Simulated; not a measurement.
# Simulated STM of Zr(0001)-c(4x2)-Si, hcp site, part 2 of 2

What would an STM show on Zr(0001)-c(4x2)-Si, hcp site at several biases?

Plane-wave DFT, PBEsol, built-in PAW (the session's first sound run).

So far, work function, upper face (eV): step 2 (relaxing the slab) 4.80.

### Step 3. Images and spectra (continued)

Band density in the ca plane at fractional y = 0.326, with atoms of Zr and Si within 0.2 Å of it.

Ten steps, logarithmic in the rise over the least value, from '0' (0.00 Å⁻³) to '9' (0.15 Å⁻³), each cell a mean:
```
99888888888899986678887653211000000000000000
98888888777899876678876543221000000000000000
77777887777788766678876544322100000000000000
76667887777777766678876555443210000000000000
76667887777777776778876666654321000000000000
77777877777788777777787777776431000000000000
98888888778899877777788878887532100000000000
99888888888999987666789867998642100000000000
99888888888999987666789866898642100000000000
98888888888999987766789877987542100000000000
87777877777888877777788878876532100000000000
77677887777777777778877777665321000000000000
66667887777777766678876655543210000000000000
77677887777777766678876554432110000000000000
87777887777788766678876544321100000000000000
98888888877899976678877653211000000000000000
99888888888899986678887653211000000000000000
```
Columns run along c (16.0 Å, from fractional 0.34 to 0.93 of the cell), rows up along a (6.5 Å). Atoms in or near the plane, at fractional coordinates: Zr at (0.51, 0.00), Zr at (0.50, 0.50), Si at (0.67, 0.50).

By hand: a state at energy E under a flat barrier decays with κ = 0.512 √(barrier in eV) Å⁻¹. For the window at +0.1 V the mean barrier is 4.82 − (+0.05) = 4.77 eV, so κ = 1.12 Å⁻¹ for states at the zone centre; the fit gives 1.24 Å⁻¹. It is larger, as for states with momentum along the surface, which decay faster.

Over the biases and setpoints the corrugation runs from 0.88 to 1.8 Å.

### Step 4. Varying the input

A run with a changed input: it repeats the earlier run that gave the images with kpoints.mp_grid.grid from [10, 12, 1] to [3, 3, 1]; its output block differs too.

Input file input.yaml:

```yaml
crystal:
  lattice:
    - [6.46, 0.0, 0.0]
    - [0.0, 5.5945241084, 0.0]
    - [0.0, 0.0, 26.9606617917]
  atoms:
    - { symbol: Zr, position: [0.0, 0.33333333, 0.31527416] }
    - { symbol: Zr, position: [0.25, 0.83333333, 0.31527416] }
    - { symbol: Zr, position: [0.5, 0.33333333, 0.31527416] }
    - { symbol: Zr, position: [0.75, 0.83333333, 0.31527416] }
    - { symbol: Zr, position: [0.0, 0.0, 0.41069819] }
    - { symbol: Zr, position: [0.25, 0.5, 0.41069819] }
    - { symbol: Zr, position: [0.5, 0.0, 0.41069819] }
    - { symbol: Zr, position: [0.75, 0.5, 0.41069819] }
    - { symbol: Zr, position: [0.0, 0.3255376205, 0.5057648989] }
    - { symbol: Zr, position: [0.2411500649, 0.8428876203, 0.5076986378] }
    - { symbol: Zr, position: [0.5, 0.3464152292, 0.5027432734] }
    - { symbol: Zr, position: [0.7588499351, 0.8428876203, 0.5076986378] }
    - { symbol: Zr, position: [0.0, 0.0047092248, 0.6023731953] }
    - { symbol: Zr, position: [0.2552597296, 0.4866756311, 0.5953442786] }
    - { symbol: Zr, position: [0.5, 0.0017598501, 0.5962050333] }
    - { symbol: Zr, position: [0.7447402704, 0.4866756311, 0.5953442786] }
    - { symbol: Si, position: [0.5, 0.3284385862, 0.6667247801] }
kpoints:
  mp_grid: { grid: [3, 3, 1] }
hamiltonian:
  xc: pbesol
scf:
  occupations: { method: fermi_dirac, width: 0.05 }
  convergence: { dr2_threshold: 1.0e-09 }
  n_extra_bands: 33
efield:
  axis: 3
  dipole_correction: true
  ramp_position: 0.97
  ramp_width: 0.06
output:
  band_densities: [{ e_range: [-0.5, 0] }, { e_range: [0, 0.5] }]
  write_potential: true
  write_density: true
  volumetric_format: npy
```

On the command line:

```console
dft run input.yaml --threads 4 --pin off --max-ram 6144MiB --backend cpu --events-out ev --progress --plain --runs-dir out
```

Wall time 48 s (4 threads of Arm Neoverse N1, shared host); peak memory 2.4 GiB.

```
                                    quantity  this run  earlier run  difference
              work function, upper face (eV)     4.815        4.821     -0.0063
              work function, lower face (eV)     4.295        4.285      0.0095
               dipole along the normal (e·Å)   -0.1039      -0.1070      0.0032
              decay constant at -0.5 V (Å⁻¹)     1.235        1.235      1.5e-4
corrugation at -0.5 V, setpoint from 3 Å (Å)     1.913        1.822       0.091
              decay constant at +0.5 V (Å⁻¹)     1.204        1.208     -0.0038
corrugation at +0.5 V, setpoint from 3 Å (Å)     1.302        1.409       -0.11
```

What moves beyond 0.01 in its unit (for the dipole 0.5 % and 5e-5 e·Å, for corrugations under 0.1 Å a tenth of their size): corrugation at +0.5 V, setpoint from 3 Å (-0.107 Å), corrugation at -0.5 V, setpoint from 3 Å (+0.091 Å) and dipole along the normal (+0.00316 e·Å).

The change shows in the results, which are not taken further.

### Step 5. Varying the input

An input spoilt on purpose, to show how the run answers: it repeats the earlier run that gave the images with efield.ramp_position from 0.97 to 0.478, and scf.max_iter set to 75; its output block differs too.

Changes to input.yaml since step 4:

```diff
@@ -24,3 +24,3 @@
 kpoints:
-  mp_grid: { grid: [3, 3, 1] }
+  mp_grid: { grid: [10, 12, 1] }
 hamiltonian:
@@ -31,2 +31,3 @@
   n_extra_bands: 33
+  max_iter: 75
 efield:
@@ -34,3 +35,3 @@
   dipole_correction: true
-  ramp_position: 0.97
+  ramp_position: 0.478
   ramp_width: 0.06
```

Wall time 1.2 s (4 threads); peak memory 2.5 GiB.

The input was rejected at the start.

The program's message: “Error: efield: ion 8 (Zr) at fractional coordinate 0.5058 along the field axis lies inside the sawtooth ramp with 2 of the planes that the density is read on at each end, [0.4676, 0.5484] — the ramp m …”

The fault put into the input: the ramp among the atoms.

### Step 6. Summary of results

| Item | Value |
| --- | --- |
| work function | 4.82 eV |
| filled states, sample bias -0.1 V, setpoint the mean density at 3 Å | corrugation 1.6 Å, highest over Si |
| filled states, sample bias -0.1 V, setpoint the mean density at 4.5 Å | corrugation 1.1 Å, highest over Si |
| filled states, sample bias -0.5 V, setpoint the mean density at 3 Å | corrugation 1.8 Å, highest over Si |
| filled states, sample bias -0.5 V, setpoint the mean density at 4.5 Å | corrugation 1.3 Å, highest over Si |
| filled states, sample bias -1 V, setpoint the mean density at 3 Å | corrugation 1.6 Å, highest over Si |
| filled states, sample bias -1 V, setpoint the mean density at 4.5 Å | corrugation 1.2 Å, highest over Si |
| empty states, sample bias +0.1 V, setpoint the mean density at 3 Å | corrugation 1.6 Å, highest over Si |
| empty states, sample bias +0.1 V, setpoint the mean density at 4.5 Å | corrugation 1.1 Å, highest over Si |
| empty states, sample bias +0.5 V, setpoint the mean density at 3 Å | corrugation 1.4 Å, highest over Si |
| empty states, sample bias +0.5 V, setpoint the mean density at 4.5 Å | corrugation 1.1 Å, highest over Si |
| empty states, sample bias +1 V, setpoint the mean density at 3 Å | corrugation 1.2 Å, highest over Si |
| empty states, sample bias +1 V, setpoint the mean density at 4.5 Å | corrugation 0.88 Å, highest over Si |

What this shows: The bright spots lie over Si in the filled states and over Si in the empty states, with corrugations from 0.88 to 1.8 Å. Between 3 and 5 Å the density falls as exp(−2κz) with κ from 1.17 to 1.26 Å⁻¹, so the current drops by a factor of 10 to 12 per ångström. Windows of 0.1 eV or less hold few states of the mesh, so their images are sensitive to sampling. The Tersoff-Hamann model takes an s-wave tip and leaves out forces between tip and sample. The in-plane cell was held at the value typed in, not relaxed. Spin-orbit coupling is left out.

[Logs are printed without paths, hosts, clocks, repeated set-up lines and the standing remarks that a program may print on its own settings, such as how far it seeks lower states.]

[Hosts, paths, dates, database ids (printed as entryN), source tags and the programs' standing remarks are cut or masked in the printed files.]
